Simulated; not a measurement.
# Calculated records

## SnSe2 (model cell, started as rutile): phonons and vibrational spectra

It takes space group P4_2/mnm (No. 136, tetragonal). Conventional cell: a = 6.484 Å, b = 6.484 Å, c = 3.970 Å, α = 90.00°, β = 90.00°, γ = 90.00°. Nearest to Sn lie 6 Se at 2.66 to 2.81 Å. Nearest to Se lie 3 Sn at 2.66 to 2.81 Å. Farther neighbours and most contacts between anions are not listed.

```
Sn Se
1.0
     6.48442    0.00000    0.00000
     0.00000    6.48442    0.00000
     0.00000    0.00000    3.97029
Sn Se
2 4
Direct
  0.00000 0.00000 0.00000
  0.50000 0.50000 0.50000
  0.30695 0.30695 0.00000
  0.69305 0.69305 0.00000
  0.80695 0.19305 0.50000
  0.19305 0.80695 0.50000
```

```yaml
method: DFT r2SCAN, scalar-relativistic, plane waves, PAW
program: unnamed code
settings_of_one_run: cutoff 500 eV, 6×6×12 k-mesh, Methfessel-Paxton occupations, smearing width 0.2 eV
cost: 4 runs, 11 min in all on 8 threads of Arm Neoverse V2, shared host (the runs of this entry)
notes: The structure was built from a prototype and need not be the compound’s stable phase. With no gap, or one that is small against the smearing, the frequencies hang on the k mesh and the smearing, most of all near Kohn anomalies. A semilocal functional can close a gap that the real compound would have, so the metallic treatment may be an artefact of the level. Spin-orbit coupling is left out, which can matter for the heavy elements here. The starting cell was built on a prototype and not taken from a measurement, so the phase need not exist. These are harmonic frequencies at zero temperature: anharmonic shifts, linewidths and thermal expansion are left out.
space_group_after_relaxation_within_0p01_a: P4_2/mnm
volume_per_atom: 27.8 Å³
electronic_character: no gap on this mesh
highest_optical_mode_at_the_zone_centre_no_lo_to_term: 212 cm⁻¹
lowest_optical_zone_centre_mode: -57.9 cm⁻¹
imaginary_modes_at_gamma_the_only_wavevector_solved: yes
```

A zone-centre mode is imaginary (57.9i cm⁻¹), so this structure is not a minimum of the energy. The optical modes at Γ span -58 to 212 cm⁻¹ (negative means imaginary).

[Logs are printed without paths, hosts, clocks, repeated set-up lines and the standing remarks that a program may print on its own settings, such as how far it seeks lower states.]

[Hosts, paths, dates, database ids (printed as entryN), source tags and the programs' standing remarks are cut or masked in the printed files.]
